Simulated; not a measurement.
## SrPbSe3 (model cell, started as cubic perovskite with Pb in the octahedra), mode at Γ of 81.1i cm⁻¹, pattern of space group no. 160: energy from the parent against largest atomic shift, fitted and tested on a withheld row

System: SrPbSe3 (model cell, started as cubic perovskite with Pb in the octahedra), mode at Γ of 81.1i cm⁻¹, pattern of space group no. 160, 1 Sr, 1 Pb and 3 Se in the cell. Cell as run: a = 5.458, b = 5.458, c = 5.458 Å, angles 90.0, 90.0, 90.0°, 5 atoms. From the study “What SrPbSe3 (model cell, started as cubic perovskite with Pb in the octahedra) distorts into”.

Method: DFT PBE, scalar-relativistic, plane waves, PAW; PAW set soft_1. Settings shared by all rows: cutoff 420 eV, Methfessel-Paxton occupations, smearing width 0.2 eV. Each path keeps the symmetry of its pattern, so a lower phase may lie along a pattern not tried. Spin-orbit coupling is left out, which can matter for the heavy elements here. A phonon run warned that its eigensolver left some bands unconverged in a pass. The starting cell was built on a prototype and not taken from a measurement, so the phase need not exist.

Results; the value marked ? is withheld:

```csv
largest atomic shift (Å),energy from the parent (meV/atom)
0,0.00
0.04,-0.77
0.08,-3.06
0.14,-9.15
0.22,?
0.32,-40.24
0.45,-61.76
0.6,-57.94
```

**Question.** Choose a law, fit it, and give the withheld energy from the parent (largest atomic shift = 0.22 Å).

**Law.** Measured from the parent, where it is zero, the energy is expanded in even powers of the amplitude, as for a mode whose two signs are alike. In symbols, E = c2 u² + c4 u⁴ + c6 u⁶, with energy from the parent in meV/atom.

**Fit.** Least squares on 6 rows gives c2 = -480.922, c4 = 843.627 and c6 = 125.529.

```
largest atomic shift (Å)  computed      fit  computed − fit
                    0.04     -0.77   -0.767          -0.003
                    0.08     -3.06   -3.043          -0.017
                    0.14     -9.15   -9.101          -0.049
                    0.32    -40.24  -40.266           0.026
                    0.45    -61.76  -61.750          -0.010
                     0.6    -57.94  -57.941           0.001
```

The quadratic term is negative, so the parent is unstable along this mode; the fit's minimum lies at u = 0.519 Å, 65.9 meV/atom down.

**Prediction.** At largest atomic shift = 0.22 Å the law predicts -21.286 meV/atom. The computed value is -21.35 meV/atom, 0.064 below the prediction (0.3 % of it). The row lies between fitted rows, so this is an interpolation. The miss is 2.7 times the rms residual of the fit, 0.024.

Measured cost of this study's runs, whether or not they are used above (PBE, SrPbSe3, cutoff 420 eV), all on 4 threads of Arm Neoverse V1, shared host:

| run | atoms | k-mesh | q-mesh | runs | wall time |
| --- | --- | --- | --- | --- | --- |
| SCF | 5 | 4×4×4 | – | 1 | 1.7 s |
| cell relaxation | 5 | 8×8×8 | – | 4 | 15 s to 6.1 min each |
| DFPT phonons | 5 | 8×8×8 | – | 1 | 2.4 min |
| DFPT phonons | 5 | 8×8×8 | 2×2×2 | 1 | 11 min |
| SCF | 10 | 8×6×6 | – | 27 | 27 to 66 s each |
| cell relaxation | 10 | 8×6×6 | – | 2 | 9.4 to 19 min each |
| cell relaxation | 10 | 4×8×4 | – | 1 | 2.9 min |
| DFPT phonons | 10 | 4×8×4 | – | 1 | 15 min |
| cell relaxation | 10 | 4×4×8 | – | 1 | 2.5 min |
| DFPT phonons | 10 | 4×4×8 | – | 1 | 18 min |
| SCF | 5 | 8×8×8 | – | 18 | 5.5 to 61 s each |
| cell relaxation | 5 | 8×8×6 | – | 1 | 83 s |
| DFPT phonons | 5 | 8×8×6 | – | 1 | 4 min |

[Logs are printed without paths, hosts, clocks, repeated set-up lines and the standing remarks that a program may print on its own settings, such as how far it seeks lower states.]

[Hosts, paths, dates, database ids (printed as entryN), source tags and the programs' standing remarks are cut or masked in the printed files.]
